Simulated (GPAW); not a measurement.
**Screening of a field by Bi2Te2S quintuple layer monolayer**

How does Bi2Te2S quintuple layer monolayer screen a perpendicular field?

Program: GPAW 26.7.0. Level of theory: GPAW, PAW setups; layer in a repeated cell with vacuum, relaxation of atoms and in-plane cell, in the first sound run; inputs show where later runs differ. Results are calculated unless marked as measured.

## Step 1: The starting structure

The cell holds 5 atoms: 2 Te, 2 Bi and 1 S. Cell: a = 4.250 Å, b = 4.250 Å, c = 21.200 Å, α = 90.0°, β = 90.0°, γ = 120.0°. Vacuum lies along c.

## Step 2: Relaxation

The atoms are relaxed first, since the surface dipole, and with it the work function, follows the positions of the outer layers.

The input, run.py:

```python
import json
import numpy as np
from ase import Atoms
from ase.filters import FrechetCellFilter
from ase.optimize import BFGS
from gpaw import GPAW, PW

slab = Atoms(
    ['Te', 'Bi', 'S', 'Bi', 'Te'],
    positions=[
        [-0.00000, 2.45374, 7.00000],
        [2.12500, 1.22687, 8.65000],
        [0.00000, 0.00000, 10.60000],
        [-0.00000, 2.45374, 12.55000],
        [2.12500, 1.22687, 14.20000]],
    cell=[[4.25, 0.0, 0.0], [-2.125, 3.68061, 0.0], [0.0, 0.0, 21.2]],
    pbc=[True, True, True])

slab.calc = GPAW(mode=PW(600), xc='PBE', kpts={'size': (9, 9, 1), 'gamma': True},
                 occupations={'name': 'fermi-dirac', 'width': 0.05}, nbands='160%',
                 convergence={'density': 1e-05}, maxiter=200,
                 symmetry={'tolerance': 1e-3}, txt='slab.txt')
result = {}
# The in-plane cell is free; stress needs a cell that repeats along all three vectors
path = []
opt = BFGS(FrechetCellFilter(slab, mask=[1, 1, 0, 0, 0, 1]), maxstep=0.2)
opt.attach(lambda: path.append((slab.get_potential_energy(), slab.positions.tolist(), slab.get_forces().tolist())))
result['relaxed'] = bool(opt.run(fmax=0.02, steps=45))
result['path'] = path
result['cell'] = slab.cell.tolist()
print('in-plane lattice', slab.cell.cellpar().round(4)[[0, 1, 5]])
energy = slab.get_potential_energy()
fermi = slab.calc.get_fermi_level()
v = slab.calc.get_electrostatic_potential().mean((0, 1)) - fermi
n = slab.calc.get_pseudo_density().mean((0, 1))
L = slab.cell[2, 2]
z = np.arange(len(v)) * L / len(v)
low, high = slab.positions[:, 2].min(), slab.positions[:, 2].max()
below, above = np.interp([low - 4.8, high + 4.8], z, v)
slopes = [np.interp(x, z, np.gradient(v, z)) for x in (low - 4.8, high + 4.8)]
eps = np.array([[slab.calc.get_eigenvalues(k, s) for k in range(len(slab.calc.get_ibz_k_points()))]
                for s in range(slab.calc.get_number_of_spins())]) - fermi
top, bottom = eps[eps < 0].max(), eps[eps > 0].min()
dipole = slab.get_dipole_moment()[2]
print(f'energy {energy:.4f} eV, Fermi level {fermi:.4f} eV, dipole {dipole:.5f} e A')
print(f'potential 4.8 A off the faces, from the Fermi level: lower {below:.4f} eV, upper {above:.4f} eV')
print(f'slope of the potential there: lower {slopes[0]:.5f}, upper {slopes[1]:.5f} eV/A')
print(f'nearest levels on the mesh: {top:.4f} and {bottom:.4f} eV')
print('magnetic moment', round(slab.get_magnetic_moment(), 3))
result.update(energy=energy, fermi=fermi, dipole=dipole, below=below, above=above, slopes=slopes, edges=[top, bottom],
              z=z.tolist(), v=v.tolist(), n=n.tolist(), positions=slab.positions.tolist(),
              forces=slab.get_forces(apply_constraint=False).tolist(), moments=slab.get_magnetic_moments().tolist())
json.dump(result, open('result.json', 'w'))
```

Command:

```sh
> OMP_NUM_THREADS=1 OPENBLAS_NUM_THREADS=1 python run.py
```

The program printed:

```text
Step          Energy          fmax
BFGS:    0      -21.009490        1.623846
BFGS:    1      -21.105781        1.273972
BFGS:    2      -21.245310        0.206818
BFGS:    3      -21.247838        0.177929
BFGS:    4      -21.252752        0.234962
BFGS:    5      -21.259268        0.246413
BFGS:    6      -21.265287        0.178268
BFGS:    7      -21.267902        0.108668
BFGS:    8      -21.268798        0.120738
BFGS:    9      -21.269823        0.119449
BFGS:   10      -21.272037        0.112736
BFGS:   11      -21.275067        0.127759
BFGS:   12      -21.277291        0.080598
BFGS:   13      -21.277971        0.022301
BFGS:   14      -21.278022        0.001804
in-plane lattice [  4.2845   4.2845 120.    ]
energy -21.2780 eV, Fermi level -0.0121 eV, dipole -0.00063 e A
potential 4.8 A off the faces, from the Fermi level: lower 4.9690 eV, upper 4.9690 eV
slope of the potential there: lower -0.00011, upper 0.00011 eV/A
nearest levels on the mesh: -0.5658 and 0.4148 eV
magnetic moment 0.0
```

Run time: 15 min. Hardware: 1 thread of Intel Xeon Platinum 8488C (Sapphire Rapids), shared host; peak memory 0.7 GiB.

This step gave:

* dipole along the normal: -6.26e-4 e·Å
* levels nearest the Fermi level on the mesh: -0.5658, 0.4148 eV from the Fermi level

The electrostatic potential energy of an electron (without an applied field's), less the Fermi level, planar mean oscillates, so the rows of the table below give means over windows of 1.94 Å about each position, cut where the curve ends. Its maxima inside the range that stand out by 2 % of the span (Å: eV): 8.0: -3.12, 9.9: -0.942, 11.3: -0.942, 13.2: -3.12. Its minima: 7.1: -12.8, 8.8: -13.6, 10.6: -8.84, 12.4: -13.6, 14.1: -12.8.

Electrostatic potential energy of an electron (without an applied field's), less the Fermi level, planar mean against z; means over each step:

z (Å), electrostatic potential energy of an electron (without an applied field's), less the Fermi level, planar mean (eV) and a bar from the least value:
```
     0.97        5.0 ##############################
     2.91        5.0 ##############################
     4.85        4.7 #############################
     6.79       -5.3 ######
     8.73       -7.5 
    10.67       -3.7 #########
    12.61       -7.7 
    14.55       -4.7 #######
    16.49        4.8 ##############################
    18.43        5.0 ##############################
    20.37        5.0 ##############################
```

The pseudo valence density, planar mean oscillates, so the rows of the table below give means over windows of 2.3 Å about each position, cut where the curve ends. Its maxima inside the range that stand out by 2 % of the span (Å: e/Å³): 6.5: 0.209, 8.8: 0.929, 10.2: 0.274, 11.0: 0.274, 12.4: 0.929, 14.7: 0.209. Its minima: 7.1: 0.0812, 9.7: 0.232, 10.6: 0.237, 11.5: 0.232, 14.1: 0.0812.

The pseudo valence density, planar mean by z; means over each step:

z (Å), pseudo valence density, planar mean (e/Å³) and a bar:
```
     1.15      0.000 
     3.45      0.000 
     5.75      0.078 #####
     8.05      0.407 ###########################
    10.35      0.270 ##################
    12.65      0.452 ##############################
    14.95      0.105 #######
    17.25      0.001 
    19.55      0.000
```

The relaxation lowered the energy of the cell by 0.269 eV (energies extrapolated to zero smearing; the optimiser's log prints free energies). The largest force left on a free atom is 0.0018 eV/Å.

## Step 3: Plane waves, PBE

The work function is the vacuum plateau of the electrostatic potential less the Fermi level; a dipole layer lets the two faces have plateaus of their own.

This step: GPAW, PAW setups; slab in vacuum (GPAW 26.7.0).

The cell differs from the one that the last finished run ended in (c 21.200 → 21.082 Å).

Changes to run.py since step 2:

```diff
@@ -3,4 +3,2 @@
 from ase import Atoms
-from ase.filters import FrechetCellFilter
-from ase.optimize import BFGS
 from gpaw import GPAW, PW
@@ -10,23 +8,16 @@
     positions=[
-        [-0.00000, 2.45374, 7.00000],
-        [2.12500, 1.22687, 8.65000],
-        [0.00000, 0.00000, 10.60000],
-        [-0.00000, 2.45374, 12.55000],
-        [2.12500, 1.22687, 14.20000]],
-    cell=[[4.25, 0.0, 0.0], [-2.125, 3.68061, 0.0], [0.0, 0.0, 21.2]],
-    pbc=[True, True, True])
+        [-0.00000, 2.47366, 7.00000],
+        [2.14225, 1.23683, 8.78533],
+        [0.00000, 0.00000, 10.54106],
+        [-0.00000, 2.47366, 12.29678],
+        [2.14225, 1.23683, 14.08211]],
+    cell=[[4.2845, -0.0, 0.0], [-2.14225, 3.71048, 0.0], [0.0, 0.0, 21.0821]],
+    pbc=[True, True, False])
 
-slab.calc = GPAW(mode=PW(600), xc='PBE', kpts={'size': (9, 9, 1), 'gamma': True},
+slab.calc = GPAW(mode=PW(400), xc='PBE', kpts={'size': (9, 9, 1), 'gamma': True},
                  occupations={'name': 'fermi-dirac', 'width': 0.05}, nbands='160%',
                  convergence={'density': 1e-05}, maxiter=200,
+                 poissonsolver={'dipolelayer': 'xy'},
                  symmetry={'tolerance': 1e-3}, txt='slab.txt')
 result = {}
-# The in-plane cell is free; stress needs a cell that repeats along all three vectors
-path = []
-opt = BFGS(FrechetCellFilter(slab, mask=[1, 1, 0, 0, 0, 1]), maxstep=0.2)
-opt.attach(lambda: path.append((slab.get_potential_energy(), slab.positions.tolist(), slab.get_forces().tolist())))
-result['relaxed'] = bool(opt.run(fmax=0.02, steps=45))
-result['path'] = path
-result['cell'] = slab.cell.tolist()
-print('in-plane lattice', slab.cell.cellpar().round(4)[[0, 1, 5]])
 energy = slab.get_potential_energy()
```

The program printed:

```text
energy -21.1596 eV, Fermi level 0.0164 eV, dipole -0.00025 e A
potential 4.8 A off the faces, from the Fermi level: lower 4.9702 eV, upper 4.9676 eV
slope of the potential there: lower -0.00015, upper 0.00015 eV/A
nearest levels on the mesh: -0.5661 and 0.4154 eV
magnetic moment 0.0
```

The job ended after 33 s (1 thread; peak memory 0.26 GiB).

Numbers from this step:

* dipole along the normal: -2.50e-4 e·Å
* levels nearest the Fermi level on the mesh: -0.5661, 0.4154 eV from the Fermi level
* upper work function: 4.968 eV
* lower work function: 4.970 eV
* upper ionisation energy: 5.534 eV

Electrostatic potential energy of an electron (without an applied field's), less the Fermi level, planar mean against z:

| z (Å) | electrostatic potential energy of an electron (without an applied field's), less the Fermi level, planar mean (eV) |
| --- | --- |
| 0.0 | 4.97 |
| 0.5 | 4.97 |
| 1.0 | 4.97 |
| 1.5 | 4.97 |
| 2.0 | 4.97 |
| 2.5 | 4.97 |
| 3.0 | 4.97 |
| 3.5 | 4.97 |
| 4.0 | 4.96 |
| 4.5 | 4.93 |
| 5.0 | 4.80 |
| 5.5 | 4.28 |
| 6.0 | 2.24 |
| 6.5 | -4.56 |
| 7.0 | -12.7 |
| 7.5 | -6.20 |
| 8.0 | -3.57 |
| 8.5 | -10.8 |
| 9.0 | -11.7 |
| 9.5 | -2.87 |
| 10.0 | -1.76 |
| 10.5 | -8.60 |
| 11.0 | -2.66 |
| 11.5 | -1.96 |
| 12.0 | -10.2 |
| 12.5 | -12.1 |
| 13.0 | -4.19 |
| 13.5 | -5.05 |
| 14.0 | -12.5 |
| 14.5 | -6.29 |
| 15.0 | 1.55 |
| 15.5 | 4.10 |
| 16.0 | 4.75 |
| 16.5 | 4.92 |
| 17.0 | 4.95 |
| 17.5 | 4.96 |
| 18.0 | 4.97 |
| 18.5 | 4.97 |
| 19.0 | 4.97 |
| 19.5 | 4.97 |
| 20.0 | 4.97 |
| 20.5 | 4.97 |

The pseudo valence density, planar mean by z:

z (Å), pseudo valence density, planar mean (e/Å³) and a bar:
```
      3.0      0.000 
      3.5      0.000 
      4.0      0.000 
      4.5      0.002 
      5.0      0.008 
      5.5      0.030 #
      6.0      0.104 ####
      6.5      0.201 ########
      7.0      0.099 ####
      7.5      0.254 ##########
      8.0      0.277 ###########
      8.5      0.652 #########################
      9.0      0.727 ############################
      9.5      0.259 ##########
     10.0      0.255 ##########
     10.5      0.242 #########
     11.0      0.266 ##########
     11.5      0.246 ##########
     12.0      0.626 ########################
     12.5      0.768 ##############################
     13.0      0.296 ############
     13.5      0.263 ##########
     14.0      0.100 ####
     14.5      0.190 #######
     15.0      0.125 #####
     15.5      0.037 #
     16.0      0.010 
     16.5      0.002 
     17.0      0.001 
     17.5      0.000 
     18.0      0.000
```

The layer is gapped, so the Fermi level lies somewhere inside the gap, set by smearing and numerics, and these work functions are no property of the material; the band edges below the vacuum level are. The potential is flat to 1.5e-4 eV/Å where it is read, so the vacuum is wide enough.

## Step 4: Field on

A uniform field along the normal polarises the slab; the atoms stay fixed, so this is the electronic response alone.

Changes to run.py since step 3:

```diff
@@ -4,2 +4,3 @@
 from gpaw import GPAW, PW
+from gpaw.external import ConstantElectricField
 
@@ -20,2 +21,3 @@
                  poissonsolver={'dipolelayer': 'xy'},
+                 external=ConstantElectricField(-0.2, [0, 0, 1]),
                  symmetry={'tolerance': 1e-3}, txt='slab.txt')
```

The program printed:

```text
energy -21.1761 eV, Fermi level 0.0150 eV, dipole -0.16529 e A
potential 4.8 A off the faces, from the Fermi level: lower 4.0313 eV, upper 5.9126 eV
slope of the potential there: lower -0.00007, upper 0.00023 eV/A
nearest levels on the mesh: -0.5656 and 0.4150 eV
magnetic moment 0.0
```

Run time: 1.9 min. Hardware: 1 thread; peak memory 0.45 GiB.

This step gave:

```
dipole along the normal                                         : -0.1653 e·Å
levels nearest the Fermi level on the mesh                      : -0.5656, 0.4150 eV from the Fermi level
potential below the slab, the applied field's own ramp left out : 4.031 eV from the Fermi level
potential above the slab, the applied field's own ramp left out : 5.913 eV from the Fermi level
```

Table of electrostatic potential energy of an electron (without an applied field's), less the Fermi level, planar mean by z:

| z (Å) | electrostatic potential energy of an electron (without an applied field's), less the Fermi level, planar mean (eV) |
| --- | --- |
| 0.0 | 4.97 |
| 0.5 | 4.03 |
| 1.0 | 4.03 |
| 1.5 | 4.03 |
| 2.0 | 4.03 |
| 2.5 | 4.03 |
| 3.0 | 4.03 |
| 3.5 | 4.03 |
| 4.0 | 4.02 |
| 4.5 | 3.99 |
| 5.0 | 3.88 |
| 5.5 | 3.38 |
| 6.0 | 1.38 |
| 6.5 | -5.34 |
| 7.0 | -13.4 |
| 7.5 | -6.80 |
| 8.0 | -4.06 |
| 8.5 | -11.2 |
| 9.0 | -11.9 |
| 9.5 | -3.06 |
| 10.0 | -1.86 |
| 10.5 | -8.60 |
| 11.0 | -2.57 |
| 11.5 | -1.78 |
| 12.0 | -9.97 |
| 12.5 | -11.7 |
| 13.0 | -3.72 |
| 13.5 | -4.47 |
| 14.0 | -11.8 |
| 14.5 | -5.52 |
| 15.0 | 2.40 |
| 15.5 | 5.00 |
| 16.0 | 5.68 |
| 16.5 | 5.85 |
| 17.0 | 5.90 |
| 17.5 | 5.91 |
| 18.0 | 5.91 |
| 18.5 | 5.91 |
| 19.0 | 5.91 |
| 19.5 | 5.91 |
| 20.0 | 5.91 |
| 20.5 | 5.91 |

Force by atom:

| atom | x (eV/Å) | y (eV/Å) | z (eV/Å) | size |
| --- | --- | --- | --- | --- |
| Te1 | 0.0000 | 0.0000 | 0.0067 | 0.0067 |
| Bi2 | 0.0000 | 0.0000 | -0.0354 | 0.0354 |
| S3 | 0.0000 | 0.0000 | 0.0559 | 0.0559 |
| Bi4 | 0.0000 | 0.0000 | -0.0490 | 0.0490 |
| Te5 | 0.0000 | 0.0000 | 0.0215 | 0.0215 |

The dipole is now -0.165 e Å, against -2.5e-4 in the run without a field.

## Step 5: Field on

Changes to run.py since step 4:

```diff
@@ -21,3 +21,3 @@
                  poissonsolver={'dipolelayer': 'xy'},
-                 external=ConstantElectricField(-0.2, [0, 0, 1]),
+                 external=ConstantElectricField(-0.1, [0, 0, 1]),
                  symmetry={'tolerance': 1e-3}, txt='slab.txt')
```

The program printed:

```text
energy -21.1637 eV, Fermi level 0.0161 eV, dipole -0.08263 e A
potential 4.8 A off the faces, from the Fermi level: lower 4.4993 eV, upper 5.4398 eV
slope of the potential there: lower -0.00010, upper 0.00018 eV/A
nearest levels on the mesh: -0.5660 and 0.4153 eV
magnetic moment 0.0
```

The job ended after 2 min (1 thread; peak memory 0.45 GiB).

Numbers from this step:

* dipole along the normal: -0.08263 e·Å
* levels nearest the Fermi level on the mesh: -0.5660, 0.4153 eV from the Fermi level
* potential below the slab, the applied field's own ramp left out: 4.499 eV from the Fermi level
* potential above the slab, the applied field's own ramp left out: 5.440 eV from the Fermi level

The electrostatic potential energy of an electron (without an applied field's), less the Fermi level, planar mean oscillates, so the rows of the table below give means over windows of 1.94 Å about each position, cut where the curve ends. Its maxima inside the range that stand out by 2 % of the span (Å: eV): 7.9: -3.38, 9.8: -1.000, 11.3: -0.857, 13.2: -2.86. Its minima: 7.0: -13.1, 8.8: -13.7, 10.5: -8.84, 12.3: -13.4, 14.1: -12.4.

The electrostatic potential energy of an electron (without an applied field's), less the Fermi level, planar mean by z; means over each step:

| z (Å) | electrostatic potential energy of an electron (without an applied field's), less the Fermi level, planar mean (eV) |
| --- | --- |
| 0.97 | 4.54 |
| 2.91 | 4.50 |
| 4.85 | 4.20 |
| 6.79 | -5.91 |
| 8.73 | -7.59 |
| 10.67 | -3.73 |
| 12.61 | -7.53 |
| 14.55 | -4.05 |
| 16.49 | 5.28 |
| 18.43 | 5.44 |
| 20.37 | 5.41 |

The dipole is now -0.0826 e Å, against -2.5e-4 in the run without a field.

## Step 6: In a field

Changes to run.py since step 5:

```diff
@@ -21,3 +21,3 @@
                  poissonsolver={'dipolelayer': 'xy'},
-                 external=ConstantElectricField(-0.1, [0, 0, 1]),
+                 external=ConstantElectricField(-0.05, [0, 0, 1]),
                  symmetry={'tolerance': 1e-3}, txt='slab.txt')
```

The program printed:

```text
energy -21.1606 eV, Fermi level 0.0163 eV, dipole -0.04132 e A
potential 4.8 A off the faces, from the Fermi level: lower 4.7338 eV, upper 5.2041 eV
slope of the potential there: lower -0.00012, upper 0.00016 eV/A
nearest levels on the mesh: -0.5661 and 0.4154 eV
magnetic moment 0.0
```

Wall time 1.8 min (1 thread); peak memory 0.45 GiB.

The electrostatic potential energy of an electron (without an applied field's), less the Fermi level, planar mean oscillates, so the rows of the table below give means over windows of 1.94 Å about each position, cut where the curve ends. Its maxima inside the range that stand out by 2 % of the span (Å: eV): 7.9: -3.25, 9.8: -0.964, 11.3: -0.893, 13.2: -2.99. Its minima: 7.0: -12.9, 8.8: -13.6, 10.5: -8.84, 12.3: -13.5, 14.1: -12.6.

The electrostatic potential energy of an electron (without an applied field's), less the Fermi level, planar mean by z; means over each step:

| z (Å) | electrostatic potential energy of an electron (without an applied field's), less the Fermi level, planar mean (eV) |
| --- | --- |
| 0.97 | 4.76 |
| 2.91 | 4.73 |
| 4.85 | 4.43 |
| 6.79 | -5.73 |
| 8.73 | -7.50 |
| 10.67 | -3.73 |
| 12.61 | -7.63 |
| 14.55 | -4.24 |
| 16.49 | 5.05 |
| 18.43 | 5.20 |
| 20.37 | 5.19 |

## Step 7: Field on

Changes to run.py since step 6:

```diff
@@ -21,3 +21,3 @@
                  poissonsolver={'dipolelayer': 'xy'},
-                 external=ConstantElectricField(-0.05, [0, 0, 1]),
+                 external=ConstantElectricField(0.05, [0, 0, 1]),
                  symmetry={'tolerance': 1e-3}, txt='slab.txt')
```

The program printed:

```text
energy -21.1606 eV, Fermi level 0.0163 eV, dipole 0.04132 e A
potential 4.8 A off the faces, from the Fermi level: lower 5.2041 eV, upper 4.7338 eV
slope of the potential there: lower -0.00016, upper 0.00012 eV/A
nearest levels on the mesh: -0.5661 and 0.4154 eV
magnetic moment 0.0
```

The job ended after 1.8 min (1 thread; peak memory 0.45 GiB).

## Step 8: Field on

Changes to run.py since step 7:

```diff
@@ -21,3 +21,3 @@
                  poissonsolver={'dipolelayer': 'xy'},
-                 external=ConstantElectricField(0.05, [0, 0, 1]),
+                 external=ConstantElectricField(0.1, [0, 0, 1]),
                  symmetry={'tolerance': 1e-3}, txt='slab.txt')
```

The program printed:

```text
energy -21.1637 eV, Fermi level 0.0161 eV, dipole 0.08263 e A
potential 4.8 A off the faces, from the Fermi level: lower 5.4398 eV, upper 4.4993 eV
slope of the potential there: lower -0.00018, upper 0.00010 eV/A
nearest levels on the mesh: -0.5660 and 0.4153 eV
magnetic moment 0.0
```

Run time: 2 min. Hardware: 1 thread; peak memory 0.45 GiB.

Electrostatic potential energy of an electron (without an applied field's), less the Fermi level, planar mean against z:

| z (Å) | electrostatic potential energy of an electron (without an applied field's), less the Fermi level, planar mean (eV) |
| --- | --- |
| 0.0 | 4.97 |
| 0.5 | 5.44 |
| 1.0 | 5.44 |
| 1.5 | 5.44 |
| 2.0 | 5.44 |
| 2.5 | 5.44 |
| 3.0 | 5.44 |
| 3.5 | 5.44 |
| 4.0 | 5.43 |
| 4.5 | 5.40 |
| 5.0 | 5.26 |
| 5.5 | 4.73 |
| 6.0 | 2.66 |
| 6.5 | -4.18 |
| 7.0 | -12.4 |
| 7.5 | -5.91 |
| 8.0 | -3.33 |
| 8.5 | -10.6 |
| 9.0 | -11.5 |
| 9.5 | -2.77 |
| 10.0 | -1.71 |
| 10.5 | -8.59 |
| 11.0 | -2.70 |
| 11.5 | -2.05 |
| 12.0 | -10.4 |
| 12.5 | -12.3 |
| 13.0 | -4.43 |
| 13.5 | -5.33 |
| 14.0 | -12.8 |
| 14.5 | -6.67 |
| 15.0 | 1.13 |
| 15.5 | 3.66 |
| 16.0 | 4.29 |
| 16.5 | 4.45 |
| 17.0 | 4.49 |
| 17.5 | 4.50 |
| 18.0 | 4.50 |
| 18.5 | 4.50 |
| 19.0 | 4.50 |
| 19.5 | 4.50 |
| 20.0 | 4.50 |
| 20.5 | 4.50 |

The dipole is now 0.0826 e Å, against -2.5e-4 in the run without a field.

(Part 1 of 2 ends here.)

[Logs are printed without paths, hosts, clocks, repeated set-up lines and the standing remarks that a program may print on its own settings, such as how far it seeks lower states.]

[Hosts, paths, dates, database ids (printed as entryN), source tags and the programs' standing remarks are cut or masked in the printed files.]
